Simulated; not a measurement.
# Cl on Nb(110): change of the work function, part 3 of 4

How does Cl on the hollow site change the work function of Nb(110) as the layer fills?

Plane-wave DFT, PBE, built-in PAW.

So far, work function, upper face (eV): step 2 (the clean slab) 4.49; step 3 (37 atoms, coverage 0.111 ML, cell 3x3) 4.40.

## Step 4: The covered slab, k-mesh 6×6×1, coverage 0.25 ML

System of this step: Cl/Nb(110). The cell holds 17 atoms: 16 Nb and 1 Cl. Its edges and angles: a = 5.716 Å, b = 5.716 Å, c = 27.180 Å, α = 90.0°, β = 90.0°, γ = 70.5°. Vacuum lies along c.

Another coverage, to see how the dipoles act on each other as their distance changes.

Contents of input.yaml:

```yaml
crystal:
  lattice:
    - [4.6669047558, -3.3, 0.0]
    - [4.6669047558, 3.3, 0.0]
    - [0.0, 0.0, 27.1801741316]
  atoms:
    - { symbol: Nb, position: [0.0, 0.0, 0.3311237064] }
    - { symbol: Nb, position: [0.25, 0.25, 0.4169749731] }
    - { symbol: Nb, position: [0.0, 0.0, 0.5038996191] }
    - { symbol: Nb, position: [0.25, 0.25, 0.5867006663] }
    - { symbol: Nb, position: [0.0, 0.5, 0.3311237064] }
    - { symbol: Nb, position: [0.25, 0.75, 0.4169749731] }
    - { symbol: Nb, position: [0.0, 0.5, 0.5038996191] }
    - { symbol: Nb, position: [0.25, 0.75, 0.5867006663] }
    - { symbol: Nb, position: [0.5, 0.0, 0.3311237064] }
    - { symbol: Nb, position: [0.75, 0.25, 0.4169749731] }
    - { symbol: Nb, position: [0.5, 0.0, 0.5038996191] }
    - { symbol: Nb, position: [0.75, 0.25, 0.5867006663] }
    - { symbol: Nb, position: [0.5, 0.5, 0.3311237064] }
    - { symbol: Nb, position: [0.75, 0.75, 0.4169749731] }
    - { symbol: Nb, position: [0.5, 0.5, 0.5038996191] }
    - { symbol: Nb, position: [0.75, 0.75, 0.5867006663] }
    - { symbol: Cl, position: [0.42, 0.42, 0.6688762936] }
kpoints:
  mp_grid: { grid: [6, 6, 1] }
hamiltonian:
  xc: pbe
scf:
  occupations: { method: fermi_dirac, width: 0.1 }
  convergence: { dr2_threshold: 1.0e-08 }
efield:
  axis: 3
  dipole_correction: true
  ramp_position: 0.97
  ramp_width: 0.06
relax:
  f_tol: 0.02
  max_steps: 60
  constraints: [{ sites: [0, 1, 4, 5, 8, 9, 12, 13] }]
output:
  dos: { projected: true, e_range: [-8, 4] }
  write_potential: true
  write_density: true
  volumetric_format: npy
  elf: true
```

Command:

```bash
$ dft run input.yaml --threads 4 --pin off --max-ram 16384MiB --backend cpu --events-out ev --progress --plain --runs-dir out
```

Numbers of over 12 decimals in the logs are rounded to 6 here.

Output:

```text
[...]
Crystal: 17 atoms, lattice volume = 837.192 Å³
Basis set: ecut = 420 eV, 16335 PW (Γ), exchange–correlation on 80×80×384 points (8 copies of the dense FFT grid, shifted against one another)
Bands: 129, of which v1, the nominal top of the filled ones, is band 108 counted from 1 (107 counted from 0)
Symmetry: 2 space group operations
[...]
k-points: 13 of 36 (time reversal used)
[...]
SCF iter   1: F=—  HF=-73911.605649 eV  |F-HF|=—  |Δ(HF+E_count)|=         —  Δρ=1.03e-2  dr2=1.87e1  ethr=1.77e-3  p=-0.029 e·Å  D=-6.23e-3 V/Å  ΔV_dip=0.17 eV  dr2_dipole=2.33e0  V_vac-E_F(+/−)=4.93/4.76 eV  ⟨swp⟩=9.2  Hψ=7998  notcnv=0
[...]
SCF iter  10: F=-73911.111678 eV  HF=-73911.111678 eV  |F-HF|=9.81e-9  |Δ(HF+E_count)|=   1.47e-8  Δρ=2.77e-7  dr2=7.75e-10  ethr=4.65e-12  p=-0.045 e·Å  D=-9.70e-3 V/Å  ΔV_dip=0.26 eV  dr2_dipole=1.40e-12  V_vac-E_F(+/−)=4.79/4.52 eV  ⟨swp⟩=12.4  Hψ=12175  notcnv=0
SCF 1 converged in 10 iterations: F = -73911.111678 eV  dr2 = 7.75e-10
[...]
relax step   1: F+E_penalty+E_count = -73911.11167817 eV  Δ(F+E_penalty+E_count) = +0.000e0 eV  max|allowed force component| = 1.462e0 eV/Å  Δτ_max = 0.0000 Å  (10 SCF iters, accepted)
[...]
SCF iter  10: F=-73911.479991 eV  HF=-73911.479991 eV  |F-HF|=5.69e-9  |Δ(HF+E_count)|=   1.42e-8  Δρ=2.85e-7  dr2=1.32e-9  ethr=4.65e-12  p=0.015 e·Å  D=3.28e-3 V/Å  ΔV_dip=-0.09 eV  dr2_dipole=4.87e-11  V_vac-E_F(+/−)=4.43/4.52 eV  ⟨swp⟩=10.5  Hψ=11792  notcnv=0
SCF 2 converged in 10 iterations: F = -73911.479991 eV  dr2 = 1.32e-9
[...]
relax step   2: F+E_penalty+E_count = -73911.47999127 eV  Δ(F+E_penalty+E_count) = -3.683e-1 eV  max|allowed force component| = 6.663e-1 eV/Å  Δτ_max = 0.1902 Å  (10 SCF iters, accepted)
SCF iter   1: F=—  HF=-73911.569590 eV  |F-HF|=—  |Δ(HF+E_count)|=         —  Δρ=2.69e-3  dr2=1.11e-1  ethr=1.78e-3  p=0.015 e·Å  D=3.28e-3 V/Å  ΔV_dip=-0.09 eV  dr2_dipole=2.85e-3  V_vac-E_F(+/−)=4.44/4.53 eV  ⟨swp⟩=3.6  Hψ=3092  notcnv=0
[...]
SCF iter   9: F=-73911.547206 eV  HF=-73911.547206 eV  |F-HF|=1.13e-8  |Δ(HF+E_count)|=   2.40e-8  Δρ=4.76e-7  dr2=3.74e-9  ethr=4.65e-12  p=0.045 e·Å  D=9.78e-3 V/Å  ΔV_dip=-0.27 eV  dr2_dipole=4.93e-12  V_vac-E_F(+/−)=4.26/4.52 eV  ⟨swp⟩=11.2  Hψ=12916  notcnv=0
SCF 3 converged in 9 iterations: F = -73911.547206 eV  dr2 = 3.74e-9
relax step   3: F+E_penalty+E_count = -73911.54720561 eV  Δ(F+E_penalty+E_count) = -6.721e-2 eV  max|allowed force component| = 2.751e-1 eV/Å  Δτ_max = 0.1949 Å  (9 SCF iters, accepted)
[...]
relax step   4: F+E_penalty+E_count = -73911.56066553 eV  Δ(F+E_penalty+E_count) = -1.346e-2 eV  max|allowed force component| = 1.563e-1 eV/Å  Δτ_max = 0.1257 Å  (9 SCF iters, accepted)
[...]
relax step   5: F+E_penalty+E_count = -73911.56912810 eV  Δ(F+E_penalty+E_count) = -8.463e-3 eV  max|allowed force component| = 1.457e-1 eV/Å  Δτ_max = 0.0970 Å  (8 SCF iters, accepted)
[...]
relax step   6: F+E_penalty+E_count = -73911.57325029 eV  Δ(F+E_penalty+E_count) = -4.122e-3 eV  max|allowed force component| = 2.735e-2 eV/Å  Δτ_max = 0.0327 Å  (8 SCF iters, accepted)
SCF iter   1: F=—  HF=-73911.573530 eV  |F-HF|=—  |Δ(HF+E_count)|=         —  Δρ=1.88e-4  dr2=3.78e-4  ethr=6.36e-6  p=0.042 e·Å  D=9.00e-3 V/Å  ΔV_dip=-0.24 eV  dr2_dipole=1.26e-6  V_vac-E_F(+/−)=4.28/4.53 eV  ⟨swp⟩=2.0  Hψ=2669  notcnv=0
[...]
SCF iter   6: F=-73911.573468 eV  HF=-73911.573468 eV  |F-HF|=2.09e-8  |Δ(HF+E_count)|=   1.67e-7  Δρ=6.41e-7  dr2=3.96e-9  ethr=4.65e-12  p=0.042 e·Å  D=9.03e-3 V/Å  ΔV_dip=-0.25 eV  dr2_dipole=2.80e-10  V_vac-E_F(+/−)=4.28/4.53 eV  ⟨swp⟩=8.8  Hψ=12687  notcnv=0
SCF 7 converged in 6 iterations: F = -73911.573468 eV  dr2 = 3.96e-9
relax step   7: F+E_penalty+E_count = -73911.57346808 eV  Δ(F+E_penalty+E_count) = -2.178e-4 eV  max|allowed force component| = 6.281e-3 eV/Å  Δτ_max = 0.0159 Å  (6 SCF iters, accepted)
[...]
SCF converged after 6 iterations
Free energy (F): -73911.573468 eV
[...]
Internal energy: -73910.905031 eV  (E = F + TS)
E sigma→0 (E₀):  -73911.239250 eV
Entropy (-TS):   -0.668437 eV (-39.320 meV/atom)
Fermi energy:    3.657322 eV
Dipole field:    D = 0.009044 V/Å  (p = 0.041842 e·Å, saw-weighted, corrected)
Work function:   Φ+ = 4.2794 eV   Φ− = 4.5253 eV
[...]
--- Forces (eV/Å), atoms counted from 1 ---
  atom   1  Nb     0.00033600    -0.00000000     0.29051831
  atom   2  Nb    -0.00793588     0.00000000    -0.21965213
  atom   3  Nb    -0.00052880     0.00000000     0.00328407
  atom   4  Nb    -0.00309815     0.00000000    -0.00163149
  atom   5  Nb     0.00791729     0.00225666     0.28946467
  atom   6  Nb     0.00553499    -0.08083038    -0.39564210
  atom   7  Nb    -0.00018257    -0.00105960     0.00182090
  atom   8  Nb     0.00119221     0.00295929    -0.00173145
  atom   9  Nb     0.00791729    -0.00225666     0.28946467
  atom  10  Nb     0.00553499     0.08083038    -0.39564210
  atom  11  Nb    -0.00018257     0.00105960     0.00182090
  atom  12  Nb     0.00119221    -0.00295929    -0.00173145
  atom  13  Nb    -0.00324740     0.00000000     0.39800765
  atom  14  Nb    -0.01447608     0.00000000    -0.25803881
  atom  15  Nb    -0.00252415     0.00000000    -0.00255958
  atom  16  Nb     0.00307595    -0.00000000    -0.00403133
  atom  17  Cl    -0.00053151    -0.00000000     0.00628054
  max |Σ_I F_I| component: 6.19e-6 eV/Å
--- Band table (eV; the first three rows and the last of 13) ---
  k-point 0: bands = [... 104 lower, 3.8292, 3.8687, 3.9503, 4.0486, 4.3281, 4.4135, 5.1405, 5.2354, ... 17 higher]
  k-point 1: bands = [... 104 lower, 3.6546, 3.7027, 3.8629, 3.9179, 4.1522, 4.4239, 4.6654, 4.7931, ... 17 higher]
  k-point 2: bands = [... 104 lower, 3.3807, 3.3901, 3.4591, 3.5557, 3.8041, 3.9736, 4.0046, 4.0300, ... 17 higher]
  k-point 12: bands = [... 104 lower, 3.5781, 3.6802, 3.7267, 3.8060, 3.8094, 3.8255, 3.8331, 3.9098, ... 17 higher]
--- Relaxed structure (7 steps of the walk, 7 accepted, 0 SCFs on fresh bases) ---
  F+E_penalty+E_count = -73911.57346808 eV   max|allowed force component| = 6.281e-3 eV/Å
  atoms:
    - { symbol: Nb, position: [0.0, 0.0, 0.331124] }
    - { symbol: Nb, position: [0.250000, 0.250000, 0.416975] }
    - { symbol: Nb, position: [0.000292053, 0.000292053, 0.501617] }
    - { symbol: Nb, position: [0.243406, 0.243406, 0.587823] }
    - { symbol: Nb, position: [-2.7755575615628914e-17, 0.5, 0.331124] }
    - { symbol: Nb, position: [0.250000, 0.750000, 0.416975] }
    - { symbol: Nb, position: [-0.00031629, 0.500323, 0.503914] }
    - { symbol: Nb, position: [0.238230, 0.763007, 0.588849] }
    - { symbol: Nb, position: [0.5, -2.7755575615628914e-17, 0.331124] }
    - { symbol: Nb, position: [0.750000, 0.250000, 0.416975] }
    - { symbol: Nb, position: [0.500323, -0.00031629, 0.503914] }
    - { symbol: Nb, position: [0.763007, 0.238230, 0.588849] }
    - { symbol: Nb, position: [0.500000, 0.500000, 0.331124] }
    - { symbol: Nb, position: [0.750000, 0.750000, 0.416975] }
    - { symbol: Nb, position: [0.499727, 0.499727, 0.505090] }
    - { symbol: Nb, position: [0.755842, 0.755842, 0.585040] }
    - { symbol: Cl, position: [0.453905, 0.453905, 0.656259] }
```

Elapsed: 5.4 min, on 4 threads of Arm Neoverse V1, shared host; peak memory 3 GiB; 21 min of CPU time.

Relaxation path:

| step | energy less that of the first step (eV) | largest force component (eV/Å) |
| --- | --- | --- |
| 1 | 0.0000 | 1.4621 |
| 2 | -0.3683 | 0.6663 |
| 3 | -0.4355 | 0.2751 |
| 4 | -0.4490 | 0.1563 |
| 5 | -0.4575 | 0.1457 |
| 6 | -0.4616 | 0.0274 |
| 7 | -0.4618 | 0.0063 |

The run keeps the 2 symmetry operations that it works with, so distortions that break them were not tested.

The atoms that moved most (Å):

| atom | dx | dy | dz | length |
| --- | --- | --- | --- | --- |
| Cl17 | 0.316 | 0.000 | -0.343 | 0.467 |
| Nb8 | 0.006 | 0.082 | 0.058 | 0.101 |
| Nb12 | 0.006 | -0.082 | 0.058 | 0.101 |
| Nb16 | 0.055 | 0.000 | -0.045 | 0.071 |
| Nb4 | -0.062 | 0.000 | 0.031 | 0.069 |
| Nb3 | 0.003 | 0.000 | -0.062 | 0.062 |
| Nb15 | -0.003 | 0.000 | 0.032 | 0.032 |

The relaxed structure:

```cif
data_structure
_symmetry_space_group_name_H-M 'P 1'
_symmetry_Int_Tables_number 1
_cell_length_a 5.7158
_cell_length_b 5.7158
_cell_length_c 27.1802
_cell_angle_alpha 90.000
_cell_angle_beta 90.000
_cell_angle_gamma 70.529
_cell_volume 837.19
loop_
_atom_site_label
_atom_site_type_symbol
_atom_site_fract_x
_atom_site_fract_y
_atom_site_fract_z
_atom_site_occupancy
Nb1 Nb 0.00000 0.00000 0.33112 1
Nb2 Nb 0.25000 0.25000 0.41697 1
Nb3 Nb 0.00029 0.00029 0.50162 1
Nb4 Nb 0.24341 0.24341 0.58782 1
Nb5 Nb 0.00000 0.50000 0.33112 1
Nb6 Nb 0.25000 0.75000 0.41697 1
Nb7 Nb 0.99968 0.50032 0.50391 1
Nb8 Nb 0.23823 0.76301 0.58885 1
Nb9 Nb 0.50000 0.00000 0.33112 1
Nb10 Nb 0.75000 0.25000 0.41697 1
Nb11 Nb 0.50032 0.99968 0.50391 1
Nb12 Nb 0.76301 0.23823 0.58885 1
Nb13 Nb 0.50000 0.50000 0.33112 1
Nb14 Nb 0.75000 0.75000 0.41697 1
Nb15 Nb 0.49973 0.49973 0.50509 1
Nb16 Nb 0.75584 0.75584 0.58504 1
Cl17 Cl 0.45390 0.45390 0.65626 1
```

This step gave:

- energy at zero smearing: -73911.2392 eV
- work function, upper face: 4.279 eV
- work function, lower face: 4.525 eV
- dipole along the normal: 0.04184 e·Å
- step between the vacuum levels: -0.2458 eV

The density of states has structure finer than the step of the table below, so its rows give means over 0.25 eV, whole bins alone (the curve runs from -8 to 1.5 eV). Peaks (eV: height): -5.440: 29.5, -1.470: 48.0, -1.380: 42.6, -1.320: 40.8, -1.050: 29.7, -0.360: 35.1, -0.210: 29.5.

The density of states by energy, zero at the Fermi level; means over each step:

| energy (eV) | density of states (states/eV a cell) |
| --- | --- |
| -6.25 | 0 |
| -6.00 | 3.03 |
| -5.75 | 8.79 |
| -5.50 | 13.4 |
| -5.25 | 0.920 |
| -5.00 | 1.00 |
| -4.75 | 1.12 |
| -4.50 | 1.22 |
| -4.25 | 2.47 |
| -4.00 | 2.71 |
| -3.75 | 3.48 |
| -3.50 | 7.52 |
| -3.25 | 18.1 |
| -3.00 | 16.2 |
| -2.75 | 21.5 |
| -2.50 | 23.7 |
| -2.25 | 19.4 |
| -2.00 | 15.0 |
| -1.75 | 11.9 |
| -1.50 | 32.1 |
| -1.25 | 30.0 |
| -1.00 | 23.2 |
| -0.75 | 21.7 |
| -0.50 | 28.1 |
| -0.25 | 25.9 |
| 0.00 | 21.3 |
| 0.25 | 17.9 |
| 0.50 | 11.8 |
| 0.75 | 12.0 |
| 1.00 | 12.6 |
| 1.25 | 14.8 |

Projected DOS per atom over height of the atomic layer and energy from the Fermi level. Layers: Nb4 Nb4 Nb4 Nb4 Cl from below.

Ten even steps from '0' (0.0 states/eV) to '9' (8.8 states/eV), each cell a mean:
```
10010
10000
10010
11110
21110
11110
22210
11110
11110
11110
01100
00000
00000
00000
00000
00000
00009
00001
00000
00000
00000
00000
```
Columns: height of the atomic layer (Å) from 9 to 17.8 (not evenly spaced); rows upwards: energy from the Fermi level (eV) from -7.96 to 1.45.

Electrostatic potential energy in the ca plane at fractional y = 0.000, with atoms of Nb within 0.2 Å of it. With pseudopotentials it is smooth inside the atoms' cores, unlike the true potential.

Ten even steps from '0' (-66 eV) to '9' (8 eV), each cell a mean:
```
00379999998500048999999999999999999999999999
33689999999743478999999999999999999999999999
77899999999987889999899999999999999999999999
89999999999998999998899999999999999999999999
77899999999987789999999999999999999999999999
23689999999743368999999999999999999999999999
00379999998510037999999999999999999999999999
00279999998500027999999999999999999999999999
01479999999630148999999999999999999999999999
56799999999875679999999999999999999999999999
88999999999998899999899999999999999999999999
88999999999988899998899999999999999999999999
56799999999865689999999999999999999999999999
01479999998620158999999999999999999999999999
00269999998400037999999999999999999999999999
```
Columns run along c (16.0 Å, from fractional 0.33 to 0.92 of the cell; values clipped at the 3rd and 97th percentile), rows up along a (5.7 Å). Atoms in or near the plane, at fractional coordinates: Nb at (0.33, 0.00), Nb at (0.50, 0.00), Nb at (0.33, 0.50), Nb at (0.50, 0.50).

Valence density in the ca plane at fractional y = 0.000, with atoms of Nb within 0.2 Å of it. It is the smooth field of the valence electrons, not physical close to the nuclei.

Ten steps, logarithmic in the rise over the least value, from '0' (0.0 e/Å³) to '9' (5.0 e/Å³), each cell a mean:
```
99854333334799985433332210000000000000000000
88643333334578864344432210000000000000000000
55433334333455543344433210000000000000000000
44333344333344433344432210000000000000000000
55433334333445543344432110000000000000000000
88643333333578864333332110000000000000000000
99854333334799985433332110000000000000000000
99864333334799985433332110000000000000000000
99754333334689975333332110000000000000000000
76543333333467654334432210000000000000000000
44433344333344433344433210000000000000000000
44433344333344433344433210000000000000000000
76543333333467654344433210000000000000000000
99754333334699974444432210000000000000000000
99964333334899985433332210000000000000000000
```
Columns run along c (16.0 Å, from fractional 0.33 to 0.92 of the cell), rows up along a (5.7 Å). Atoms in or near the plane, at fractional coordinates: Nb at (0.33, 0.00), Nb at (0.50, 0.00), Nb at (0.33, 0.50), Nb at (0.50, 0.50).

ELF in the ca plane at fractional y = 0.000, with atoms of Nb within 0.2 Å of it. It is the smooth field of the valence electrons, not physical close to the nuclei.

Ten even steps from '0' (0.00) to '9' (0.73), each cell a mean:
```
78944654543797983565456765310000000000000000
99535543453389843554345654210000000000000000
44345433455334335654444543100000000000000000
33466433467533346643344432100000000000000000
44345533455334334543344431000000000000000000
99535543453379852443345531000000000000000000
68944654553697893454456531000000000000000000
46954654553794694455556642000000000000000000
99734644453599973454445542000000000000000000
76435533454346633553345542100000000000000000
33456433466433336654344543100000000000000000
33456433466433346654444543200000000000000000
76435533454357533654445554210000000000000000
99734644552599963564446665310000000000000000
36954654543883793575456775310000000000000000
```
Columns run along c (16.0 Å, from fractional 0.33 to 0.92 of the cell), rows up along a (5.7 Å). Atoms in or near the plane, at fractional coordinates: Nb at (0.33, 0.00), Nb at (0.50, 0.00), Nb at (0.33, 0.50), Nb at (0.50, 0.50).

The relaxation took 7 steps and lowered the energy by 0.46 eV; the largest force on the free atoms ends at 0.0063 eV/Å.

By hand: a sheet of dipoles makes a step −p/(ε₀A) in the electron's potential. With e/ε₀ = 180.95 V·Å, p = 0.04184 e·Å and A = 30.80 Å², that is −180.95 × (0.04184) / 30.80 = -0.246 eV, and the two vacuum levels of the run differ by -0.246 eV.

The covered face has 4.28 eV, -0.21 eV against the clean one; the bare back face has moved by -0.00 eV, a measure of how thin the slab is.

## Step 5: The covered slab, k-mesh 6×6×1, coverage 0.5 ML

System of this step: Cl/Nb(110). The cell holds 18 atoms: 16 Nb and 2 Cl. Its edges and angles: a = 5.716 Å, b = 5.716 Å, c = 27.180 Å, α = 90.0°, β = 90.0°, γ = 70.5°. Vacuum lies along c.

Another coverage, to see how the dipoles act on each other as their distance changes.

Changes to input.yaml since step 4:

```diff
@@ -23,2 +23,3 @@
     - { symbol: Cl, position: [0.42, 0.42, 0.6688762936] }
+    - { symbol: Cl, position: [0.92, 0.42, 0.6688762936] }
 kpoints:
```

Output:

```text
[...]
Crystal: 18 atoms, lattice volume = 837.192 Å³
Basis set: ecut = 420 eV, 16335 PW (Γ), exchange–correlation on 80×80×384 points (8 copies of the dense FFT grid, shifted against one another)
Bands: 134, of which v1, the nominal top of the filled ones, is band 111 counted from 1 (110 counted from 0)
Symmetry: 2 space group operations
[...]
- { symbol: Nb, position: [0.500000, 0.500000, 0.331124] }
    - { symbol: Nb, position: [0.750000, 0.750000, 0.416975] }
    - { symbol: Nb, position: [0.500843, 0.499767, 0.504852] }
    - { symbol: Nb, position: [0.751624, 0.763734, 0.587801] }
    - { symbol: Cl, position: [0.433302, 0.447154, 0.655966] }
    - { symbol: Cl, position: [0.933302, 0.447154, 0.655966] }
[key lines of the parts left out:]
SCF converged after 7 iterations
Free energy (F): -74993.363540 eV
Fermi energy:    3.902872 eV
Dipole field:    D = 0.009012 V/Å  (p = 0.041696 e·Å, saw-weighted, corrected)
Work function:   Φ+ = 4.2848 eV   Φ− = 4.5297 eV
```

Wall time 7.6 min (4 threads); peak memory 3.6 GiB.

Step by step:

| step | energy less that of the first step (eV) | largest force component (eV/Å) |
| --- | --- | --- |
| 1 | 0.0000 | 1.8953 |
| 2 | -0.8842 | 0.6426 |
| 3 | -1.0271 | 0.1435 |
| 4 | -1.0249 | 0.1291 |
| 5 | -1.0375 | 0.0240 |
| 6 | -1.0378 | 0.0050 |

Relaxation step 4 was tried and not accepted.

The run keeps the 2 symmetry operations that it works with, so distortions that break them were not tested.

The atoms that moved most (Å):

| atom | dx | dy | dz | length |
| --- | --- | --- | --- | --- |
| Cl18 | 0.189 | 0.046 | -0.351 | 0.401 |
| Cl17 | 0.189 | 0.046 | -0.351 | 0.401 |
| Nb12 | -0.043 | -0.067 | 0.083 | 0.115 |
| Nb4 | -0.043 | -0.067 | 0.083 | 0.115 |
| Nb8 | 0.072 | 0.040 | 0.030 | 0.087 |
| Nb16 | 0.072 | 0.040 | 0.030 | 0.087 |
| Nb11 | 0.003 | 0.001 | -0.054 | 0.054 |
| Nb3 | 0.003 | 0.001 | -0.054 | 0.054 |

The relaxed structure:

```
Nb Cl
1.0
     4.66690   -3.30000    0.00000
     4.66690    3.30000    0.00000
     0.00000    0.00000   27.18017
Nb Cl
16 2
Direct
  0.00000 0.00000 0.33112
  0.25000 0.25000 0.41697
  0.00025 0.00047 0.50191
  0.25544 0.23524 0.58977
  0.00000 0.50000 0.33112
  0.25000 0.75000 0.41697
  0.00084 0.49977 0.50485
  0.25162 0.76373 0.58780
  0.50000 0.00000 0.33112
  0.75000 0.25000 0.41697
  0.50025 0.00047 0.50191
  0.75544 0.23524 0.58977
  0.50000 0.50000 0.33112
  0.75000 0.75000 0.41697
  0.50084 0.49977 0.50485
  0.75162 0.76373 0.58780
  0.43330 0.44715 0.65597
  0.93330 0.44715 0.65597
```

[end of part 3 of 4]

[Logs are printed without paths, hosts, clocks, repeated set-up lines and the standing remarks that a program may print on its own settings, such as how far it seeks lower states.]

[Hosts, paths, dates, database ids (printed as entryN), source tags and the programs' standing remarks are cut or masked in the printed files.]

[Maps of the electrostatic potential energy from the program leave out the sawtooth potential of an applied field or a dipole correction, so their vacuum need not be flat; planar profiles and work functions include it.]

[The density of states shown here was stored with 400 of the rows of the run's finer table, so its peaks can read low, often by over a quarter, or be missed, and its means over a window can be off by a tenth or more.]
